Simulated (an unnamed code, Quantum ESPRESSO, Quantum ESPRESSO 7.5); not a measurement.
# Band edges of 2H-ZrCl2, 1 layer under strain

Aim: band edges, gap and stiffness of 2H-ZrCl2, 1 layer under biaxial strain.

Calculated with Quantum ESPRESSO 7.5; plane-wave DFT, PBE, GBRV ultrasoft pseudopotentials (geometry by the unnamed code with PAW datasets; geometry under PBE).

**1. The structure**

The cell holds 3 atoms: 2 Cl and 1 Zr. Cell: a = 3.561 Å, b = 3.561 Å, c = 18.508 Å, α = 90.0°, β = 90.0°, γ = 120.0°. It derives from ZrCl2. Vacuum lies along c.

This sheet is a model structure: its symmetry is held, and its stability is not tested here.

**2. Geometry from the unnamed code**

The geometry comes first, from a plane-wave PAW code, so that the later runs on this slab share one structure.

The input, input.yaml:

```yaml
crystal:
  lattice:
    - [3.5607, 0.0, 0.0]
    - [-1.78035, 3.0836566553, 0.0]
    - [0.0, 0.0, 18.5084534599]
  atoms:
    - { symbol: Cl, position: [0.3333333333, 0.6666666667, 0.4052202425] }
    - { symbol: Zr, position: [0.0, 0.0, 0.5] }
    - { symbol: Cl, position: [0.3333333333, 0.6666666667, 0.5947797575] }
kpoints:
  mp_grid: { grid: [12, 12, 1] }
hamiltonian:
  xc: pbe
scf:
  occupations: { method: fermi_dirac, width: 0.05 }
  convergence: { dr2_threshold: 1.0e-08 }
efield:
  axis: 3
  dipole_correction: true
  ramp_position: 0.97
  ramp_width: 0.04
relax:
  f_tol: 0.01
  cell: { fix: [c, alpha, beta] }
output:
  write_potential: true
  write_density: true
  volumetric_format: npy
```

Started as:

```bash
$ dft run input.yaml --threads 2 --pin off --max-ram 4096MiB --backend cpu --events-out ev --progress --plain --runs-dir out
```

Numbers of over 12 decimals in the logs are rounded to 6 here.

The program printed:

```text
Warning: relax.cell: scf.convergence.dr2_threshold = 1e-8 eV is looser than the 3e-10 eV advised for a relaxation that steers and ends on the stress (1e-10 eV for each atom of the cell: 3). What an SCF threshold leaves in a stress goes as its square root, and in the free energy as the threshold itself, and one threshold admits the most on a small cell: [figures from the program's tests cut] Set scf.convergence.dr2_threshold to 3e-10 eV or tighter. The threshold is an SCF's pass mark: one that does not reach it within its budget of iterations ends unconverged, or closes short of it on a stop that the run arms, and scf.convergence.dr2_threshold's page says what that costs each kind of run
Engine: dft, x86_64-unknown-linux-gnu
Pseudopotentials: kind: paw
Pseudopotential: Cl, paw, valence charge 7, recommended cutoff 420 eV (normal), Cl.paw
Pseudopotential: Zr, paw, valence charge 12, recommended cutoff 420 eV (normal), Zr.paw
Functional definition: PBE
  parameter kappa = 0.804
  parameter beta = 0.066725
  exchange = pbe_x(kappa = kappa, mu = beta*pi^2/3)
  correlation = pbe_c(beta = beta)
Crystal: 3 atoms, lattice volume = 203.222 Å³
Basis set: ecut = 420 eV, 3943 PW (Γ), exchange–correlation on 48×48×250 points (8 copies of the dense FFT grid, shifted against one another)
Bands: 17, of which v1, the nominal top of the filled ones, is band 13 counted from 1 (12 counted from 0)
Symmetry: 6 space group operations
k-points: 19 of 144 (time reversal used)
Non-local potential: Cl, projectors of the file, l = 0: 2, l = 1: 2, l = 2: 2
Non-local potential: Zr, projectors of the file, l = 0: 3, l = 1: 2, l = 2: 2, l = 3: 2
PAW form: soft (Blöchl's): semilocal exchange-correlation on the pseudo side does not see the compensation charge
PAW one-centre angular grid: Cl, 110 points (default); XC on 64 Gauss nodes
PAW one-centre angular grid: Zr, 590 points (default); XC on 64 Gauss nodes
Initial density: superposition of atomic densities (neutral atoms: chi_scale 0, normalization atom), corrected by the library's trained network
Initial wavefunctions: pseudopotential atomic-orbital guess
Functional: x = pbe(κ = 0.804, μ = 0.219515), c = pbe(β = 0.066725)
SCF iter   1: F=—  HF=-6347.688659 eV  |F-HF|=—  |Δ(HF+E_count)|=         —  Δρ=2.68e-3  dr2=2.59e-2  ethr=1.77e-3  p=0.001 e·Å  D=6.65e-4 V/Å  ΔV_dip=-0.01 eV  dr2_dipole=1.57e-6  V_vac-E_F(+/−)=3.94/3.95 eV  ⟨swp⟩=7.2  Hψ=1885  notcnv=0
efield: sawtooth ramp at fractional position 0.9700 (set: `efield.ramp_position`, or a place that a band, a saddle search or an elastic batch's reference lends), width 0.0400; the density the first Hamiltonian is built on has a dipole p = 0.001 e·Å; the dipole correction subtracts the counter field D = 6.65e-4 V/Å, which shifts the + side's vacuum level by -0.01 eV against the − side's; the planar-averaged density in the ramp window peaks in size at 5.8e-5 e/Å³
preconditioner: auto → none  [insulator: Δε(μ)=0.985 eV  Ē_g=9.311 eV  σ=0.050 eV  W_gap=1.00  n_scr=10 (ndim 8)  ℏωp=11.1 eV  f_vac=0.631  D(μ)=0.00/eV (n_scr^D=0)  ε∞_Penn≈2.4]
SCF iter   2: F=—  HF=-6347.693314 eV  |F-HF|=—  |Δ(HF+E_count)|=   4.65e-3  Δρ=1.97e-3  dr2=2.51e-2  ethr=9.95e-5  p=-0.000 e·Å  D=-1.69e-4 V/Å  ΔV_dip=0.00 eV  dr2_dipole=2.28e-6  V_vac-E_F(+/−)=3.66/3.66 eV  ⟨swp⟩=2.8  Hψ=869  notcnv=0
SCF iter   3: F=—  HF=-6347.688201 eV  |F-HF|=—  |Δ(HF+E_count)|=   5.11e-3  Δρ=8.27e-4  dr2=5.37e-4  ethr=9.65e-5  p=0.000 e·Å  D=3.28e-4 V/Å  ΔV_dip=-0.01 eV  dr2_dipole=4.97e-7  V_vac-E_F(+/−)=3.83/3.84 eV  ⟨swp⟩=2.0  Hψ=529  notcnv=0
SCF iter   4: F=—  HF=-6347.689762 eV  |F-HF|=—  |Δ(HF+E_count)|=   1.56e-3  Δρ=2.55e-4  dr2=8.88e-5  ethr=2.06e-6  p=-0.000 e·Å  D=-4.09e-4 V/Å  ΔV_dip=0.01 eV  dr2_dipole=3.98e-6  V_vac-E_F(+/−)=3.83/3.83 eV  ⟨swp⟩=2.3  Hψ=534  notcnv=0
SCF iter   5: F=—  HF=-6347.689958 eV  |F-HF|=—  |Δ(HF+E_count)|=   1.95e-4  Δρ=7.86e-5  dr2=4.54e-5  ethr=3.41e-7  p=0.001 e·Å  D=8.36e-4 V/Å  ΔV_dip=-0.02 eV  dr2_dipole=1.36e-5  V_vac-E_F(+/−)=3.83/3.85 eV  ⟨swp⟩=2.3  Hψ=563  notcnv=0
SCF iter   6: F=—  HF=-6347.689956 eV  |F-HF|=—  |Δ(HF+E_count)|=   1.44e-6  Δρ=4.63e-5  dr2=4.76e-6  ethr=1.75e-7  p=-0.000 e·Å  D=-2.03e-4 V/Å  ΔV_dip=0.00 eV  dr2_dipole=8.06e-7  V_vac-E_F(+/−)=3.84/3.84 eV  ⟨swp⟩=2.0  Hψ=414  notcnv=0
SCF iter   7: F=—  HF=-6347.689926 eV  |F-HF|=—  |Δ(HF+E_count)|=   3.01e-5  Δρ=1.16e-5  dr2=2.03e-7  ethr=1.83e-8  p=-0.000 e·Å  D=-3.03e-5 V/Å  ΔV_dip=0.00 eV  dr2_dipole=1.50e-8  V_vac-E_F(+/−)=3.84/3.84 eV  ⟨swp⟩=2.9  Hψ=601  notcnv=0
SCF iter   8: F=—  HF=-6347.689926 eV  |F-HF|=—  |Δ(HF+E_count)|=   1.44e-7  Δρ=2.73e-6  dr2=1.02e-8  ethr=7.82e-10  p=-0.000 e·Å  D=-4.68e-6 V/Å  ΔV_dip=0.00 eV  dr2_dipole=3.37e-10  V_vac-E_F(+/−)=3.84/3.84 eV  ⟨swp⟩=2.4  Hψ=542  notcnv=0
SCF iter   9: F=-6347.689927 eV  HF=-6347.689927 eV  |F-HF|=2.16e-8  |Δ(HF+E_count)|=   6.96e-8  Δρ=5.72e-7  dr2=3.63e-10  ethr=3.85e-11  p=-0.000 e·Å  D=-3.29e-7 V/Å  ΔV_dip=0.00 eV  dr2_dipole=1.37e-13  V_vac-E_F(+/−)=3.84/3.84 eV  ⟨swp⟩=9.0  Hψ=2086  notcnv=0
SCF 1 converged in 9 iterations: F = -6347.689927 eV  dr2 = 3.63e-10
  greatest PAW one-centre occupation: 0.995 electrons in one spin orbital (limit 2), on the Zr atom at site 1 (counted from 0), in its partial waves of l = 0
relax step   1: F+E_penalty+E_count = -6347.68992653 eV  Δ(F+E_penalty+E_count) = +0.000e0 eV  max|allowed force component| = 7.271e-1 eV/Å  Δτ_max = 0.0000 Å  P = -2.408 GPa  Ω = 203.222 Å³  fix = [c, alpha, beta]  reactions: c -2.011 GPa  (9 SCF iters, accepted)
Crystal: 3 atoms, lattice volume = 184.413 Å³
Basis set: ecut = 420 eV, 3625 PW (Γ), exchange–correlation on 48×48×250 points (8 copies of the dense FFT grid, shifted against one another)
Initial density: handed on by an earlier stage of this run
Initial wavefunctions: those handed on with the density
iter 1 solved again at ethr=1.60e-3 eV; its pass at ethr=3.10e-3 eV (dr2=4.16e-1 eV) is discarded
SCF iter   1: F=—  HF=-6347.899578 eV  |F-HF|=—  |Δ(HF+E_count)|=         —  Δρ=7.27e-3  dr2=4.17e-1  ethr=1.60e-3  p=-0.000 e·Å  D=-9.73e-7 V/Å  ΔV_dip=0.00 eV  dr2_dipole=1.60e-10  V_vac-E_F(+/−)=4.15/4.15 eV  ⟨swp⟩=1.2  Hψ=2407  notcnv=0
[...]
SCF iter   7: F=—  HF=-6347.865637 eV  |F-HF|=—  |Δ(HF+E_count)|=   3.83e-7  Δρ=9.94e-6  dr2=1.32e-6  ethr=2.67e-9  p=-0.000 e·Å  D=-1.48e-4 V/Å  ΔV_dip=0.00 eV  dr2_dipole=4.27e-7  V_vac-E_F(+/−)=3.65/3.64 eV  ⟨swp⟩=2.6  Hψ=610  notcnv=0  recentre
SCF iter   8: F=—  HF=-6347.865637 eV  |F-HF|=—  |Δ(HF+E_count)|=   2.72e-7  Δρ=3.62e-6  dr2=1.23e-8  ethr=2.67e-9  p=0.000 e·Å  D=4.63e-6 V/Å  ΔV_dip=-0.00 eV  dr2_dipole=3.87e-10  V_vac-E_F(+/−)=3.64/3.64 eV  ⟨swp⟩=2.0  Hψ=427  notcnv=0
SCF iter   9: F=-6347.865637 eV  HF=-6347.865637 eV  |F-HF|=6.84e-10  |Δ(HF+E_count)|=  1.23e-10  Δρ=1.17e-6  dr2=1.52e-9  ethr=3.85e-11  p=0.000 e·Å  D=3.80e-7 V/Å  ΔV_dip=-0.00 eV  dr2_dipole=9.41e-12  V_vac-E_F(+/−)=3.64/3.64 eV  ⟨swp⟩=9.3  Hψ=2185  notcnv=0
SCF 3 converged in 9 iterations: F = -6347.865637 eV  dr2 = 1.52e-9
relax step   3: F+E_penalty+E_count = -6347.86563658 eV  Δ(F+E_penalty+E_count) = -5.943e-2 eV  max|allowed force component| = 1.762e-1 eV/Å  Δτ_max = 0.0975 Å  P = -0.239 GPa  Ω = 185.859 Å³  energy of the carried Pulay correction = +3.384e-4 eV  fix = [c, alpha, beta]  reactions: c -0.527 GPa  (9 SCF iters, accepted)
[...]
relax step   4: F+E_penalty+E_count = -6347.86957794 eV  Δ(F+E_penalty+E_count) = -3.941e-3 eV  max|allowed force component| = 1.425e-2 eV/Å  Δτ_max = 0.0249 Å  P = -0.073 GPa  Ω = 187.236 Å³  energy of the carried Pulay correction = +3.105e-4 eV  fix = [c, alpha, beta]  reactions: c -0.042 GPa  (8 SCF iters, accepted)
[...]
relax step   5: F+E_penalty+E_count = -6347.86972585 eV  Δ(F+E_penalty+E_count) = -1.479e-4 eV  max|allowed force component| = 2.022e-3 eV/Å  Δτ_max = 0.0002 Å  P = +0.008 GPa  Ω = 186.673 Å³  energy of the carried Pulay correction = +3.219e-4 eV  fix = [c, alpha, beta]  reactions: c +0.006 GPa  (6 SCF iters, accepted)
Initial wavefunctions: pseudopotential atomic-orbital guess (no wavefunctions were taken with the density)
iter 1 solved again at ethr=4.11e-7 eV; its pass at ethr=3.10e-3 eV (dr2=1.07e-4 eV) is discarded
SCF iter   1: F=—  HF=-6347.869577 eV  |F-HF|=—  |Δ(HF+E_count)|=         —  Δρ=3.15e-5  dr2=2.02e-7  ethr=4.11e-7  p=-0.000 e·Å  D=-2.89e-6 V/Å  ΔV_dip=0.00 eV  dr2_dipole=7.36e-11  V_vac-E_F(+/−)=3.58/3.58 eV  ⟨swp⟩=4.0  Hψ=3021  notcnv=0
efield: sawtooth ramp at fractional position 0.9700 (set: `efield.ramp_position`, or a place that a band, a saddle search or an elastic batch's reference lends), width 0.0400; the density the first Hamiltonian is built on has a dipole p = -0.000 e·Å; the dipole correction subtracts the counter field D = -2.89e-6 V/Å, which shifts the + side's vacuum level by +0.00 eV against the − side's; the planar-averaged density in the ramp window peaks in size at 3.3e-7 e/Å³
preconditioner: auto → none  [insulator: Δε(μ)=1.022 eV  Ē_g=10.021 eV  σ=0.050 eV  W_gap=1.00  n_scr=10 (ndim 8)  ℏωp=11.5 eV  f_vac=0.637  D(μ)=0.00/eV (n_scr^D=0)  ε∞_Penn≈2.3]
SCF iter   2: F=—  HF=-6347.869444 eV  |F-HF|=—  |Δ(HF+E_count)|=   1.33e-4  Δρ=1.56e-5  dr2=4.97e-8  ethr=7.75e-10  p=0.000 e·Å  D=3.08e-6 V/Å  ΔV_dip=-0.00 eV  dr2_dipole=3.36e-10  V_vac-E_F(+/−)=3.58/3.58 eV  ⟨swp⟩=3.0  Hψ=686  notcnv=0
SCF iter   3: F=—  HF=-6347.869444 eV  |F-HF|=—  |Δ(HF+E_count)|=   1.79e-7  Δρ=3.62e-6  dr2=1.06e-7  ethr=1.91e-10  p=-0.000 e·Å  D=-2.84e-5 V/Å  ΔV_dip=0.00 eV  dr2_dipole=1.48e-8  V_vac-E_F(+/−)=3.58/3.58 eV  ⟨swp⟩=2.0  Hψ=570  notcnv=0  recentre
SCF iter   4: F=-6347.869444 eV  HF=-6347.869444 eV  |F-HF|=3.56e-9  |Δ(HF+E_count)|=   2.11e-8  Δρ=1.35e-6  dr2=4.18e-9  ethr=3.85e-11  p=0.000 e·Å  D=6.63e-6 V/Å  ΔV_dip=-0.00 eV  dr2_dipole=1.09e-9  V_vac-E_F(+/−)=3.58/3.58 eV  ⟨swp⟩=9.3  Hψ=2598  notcnv=0
SCF 6 converged in 4 iterations: F = -6347.869444 eV  dr2 = 4.18e-9
relax step   6: F+E_penalty+E_count = -6347.86944410 eV  Δ(F+E_penalty+E_count) = +2.818e-4 eV  max|allowed force component| = 2.262e-3 eV/Å  Δτ_max = 0.0000 Å  P = +0.008 GPa  Ω = 186.673 Å³  fix = [c, alpha, beta]  reactions: c +0.007 GPa  stress off target by 8.45e-3 GPa on what of the cell is left free  SCF on the basis re-selected at this cell (its energy is not comparable with the rows above)  (4 SCF iters)
basis re-selected at this cell: Δ(F+E_penalty+E_count) = +2.818e-4 eV, ΔP = -0.000 GPa vs the last step (what re-selecting the basis moved, of the pressure what is left beyond the Pulay correction that the steps carried, after the strain that the cell walked since its last selection, with what the two solves' SCF thresholds leave and, on support functions, any second-order correction that the steps lacked; it is no m [...]
WARN: The output density's exchange-correlation potential varies sharply where the density is thin. Do not read a vacuum level from v_tot or v_xc, or from such a field of the output density. On a cell that repeats whose density bears no net charge and no dipole along the vacuum's axis use v_es (v_loc + v_h of the components); under efield.dipole_correction with no amplitude use v_es + v_field, which holds any externa [...]
SCF converged after 4 iterations
Free energy (F): -6347.869444 eV
Harris-Foulkes:  -6347.869444 eV  (|F-HF|=3.56e-9)
Internal energy: -6347.869441 eV  (E = F + TS)
E sigma→0 (E₀):  -6347.869443 eV
Entropy (-TS):   -0.000003 eV (-0.001 meV/atom)
Fermi energy:    1.089346 eV
Dipole field:    D = -0.000039 V/Å  (p = -0.000041 e·Å, saw-weighted, corrected)
Work function:   Φ+ = 3.5794 eV   Φ− = 3.5787 eV
Levels:          The Fermi level and band energies are counted from a zero that moves with the ramp; work functions are not
--- Per-component energies (eV) ---
  E_band       = -386.340511
  E_kinetic    = 657.221614
  E_local      = -11480.254081  (includes V_loc(G=0)·N_el)
  E_nonlocal   = 136.452014
  E_hartree    = 5405.170920
  E_xc         = -376.787033
  E_vxc        = -436.287160  (∫ρ·V_xc dr)
  E_paw        = -4272.455257  (= ΣΔE_a)
  E_vpaw       = -73.813980  (= ΣTr[D̂ρ^β])
  E_aug_tail   = 0.000205  (compensation charges beyond the density's cutoff)
  E_efield     = 0.000000  (sawtooth field / dipole correction)
  E_vefield    = 0.000189  (∫n·V_field dr)
  E_ewald      = 3582.782177
  E_smearing   = -0.000003  (= −TS)
  E_closure    = -0.000000  (closes the sum)
  Σ components = -6347.869444   (vs F -6347.869444, Δ=0.00e0)
--- Forces (eV/Å), atoms counted from 1 ---
  atom   1  Cl     0.00000000    -0.00000000    -0.00225503
  atom   2  Zr     0.00000000    -0.00000000     0.00001753
  atom   3  Cl     0.00000000    -0.00000000     0.00225873
  max |Σ_I F_I| component: 2.12e-5 eV/Å
--- Stress (GPa, compression-positive) ---
        0.008452       0.000000       0.000000
        0.000000       0.008452      -0.000000
        0.000000      -0.000000       0.006666
  P = ⅓ Tr σ = 0.0079 GPa (0.079 kbar)
--- Band table (eV; the first three rows and the last of 19) ---
  k-point 0: bands = [... 9 lower, -3.9134, -3.6705, -3.6705, 0.1107, 1.8075, 1.8075, 2.6291, 2.6291]
  k-point 1: bands = [... 9 lower, -3.9075, -3.7854, -3.7485, 0.1039, 1.7289, 1.8851, 2.5728, 2.7303]
  k-point 2: bands = [... 9 lower, -4.0386, -3.9484, -3.8977, 0.0163, 1.6999, 2.1337, 2.5571, 2.9813]
  k-point 18: bands = [... 9 lower, -5.3003, -4.9475, -4.5732, 0.6241, 2.6948, 3.0036, 3.4424, 4.2549]
--- Relaxed structure (5 steps of the walk, 5 accepted, 1 SCFs on fresh bases) ---
  F+E_penalty+E_count = -6347.86944410 eV   max|allowed force component| = 2.262e-3 eV/Å   (the final SCF, on the basis selected at the relaxed cell)
  cell:  # Å, volume = 186.6732 Å³
    - [3.412641, 0, 0]
    - [-1.706320, 2.955434, 0]
    - [0, 0, 18.5084534599]
  atoms:
    - { symbol: Cl, position: [0.333333, 0.666667, 0.407510] }
    - { symbol: Zr, position: [0, -2.878355989888596e-17, 0.500000] }
    - { symbol: Cl, position: [0.333333, 0.666667, 0.592491] }
```

It took 18 s on 2 threads of Intel Xeon Platinum 8259CL at 2.50GHz (Skylake/Cascade Lake), shared host; peak memory 0.49 GiB.

The steps of the relaxation:

| step | energy less that of the first step (eV) | largest force component (eV/Å) | pressure (GPa) | volume (Å³) |
| --- | --- | --- | --- | --- |
| 1 | 0.0000 | 0.7271 | -2.41 | 203.22 |
| 2 | -0.1163 | 0.7747 | 1.61 | 184.41 |
| 3 | -0.1757 | 0.1762 | -0.24 | 185.86 |
| 4 | -0.1797 | 0.0143 | -0.07 | 187.24 |
| 5 | -0.1798 | 0.0020 | 0.01 | 186.67 |
| 6* | -0.1795 | 0.0023 | 0.01 | 186.67 |

Relaxation steps marked * repeat the geometry before them on a plane-wave basis chosen anew for their cell, so energy and pressure can jump there.

Forces are held to the 6 operations that the run works with; a distortion that breaks them can't arise in this run.

| cell as run | before | after | change |
| --- | --- | --- | --- |
| a (Å) | 3.561 | 3.413 | -4.2 % |
| b (Å) | 3.561 | 3.413 | -4.2 % |

The atoms that moved most (Å, along periodic axes as changes of fractional coordinates times the final cell, across vacuum about the mean position):

| atom | dx | dy | dz | length |
| --- | --- | --- | --- | --- |
| Cl1 | 0.000 | 0.000 | 0.042 | 0.042 |
| Cl3 | 0.000 | 0.000 | -0.042 | 0.042 |

The relaxed structure:

```xyz
3
Lattice="3.4126 0.0000 0.0000 -1.7063 2.9554 0.0000 0.0000 0.0000 18.5085" Properties=species:S:1:pos:R:3
Cl    0.0000    1.9703    7.5424
Zr    0.0000    0.0000    9.2542
Cl    0.0000    1.9703   10.9661
```

This step gave:

- free energy: -6347.8694 eV
- Fermi energy: 1.089 eV
- gap by band count: 1.022 eV
- symmetry operations: 6
- dipole along the normal: -4.06e-5 e·Å
- vacuum level at the upper face over a Fermi level inside the gap: 3.579 eV
- vacuum level at the lower face over a Fermi level inside the gap: 3.579 eV

[end of part 1 of 2]

[Logs are printed without paths, hosts, clocks, repeated set-up lines and the standing remarks that a program may print on its own settings, such as how far it seeks lower states.]

[Hosts, paths, dates, database ids (printed as entryN), source tags and the programs' standing remarks are cut or masked in the printed files.]

[Maps of the electrostatic potential energy from the unnamed code leave out the sawtooth potential of an applied field or a dipole correction, so their vacuum need not be flat; planar profiles and work functions include it.]
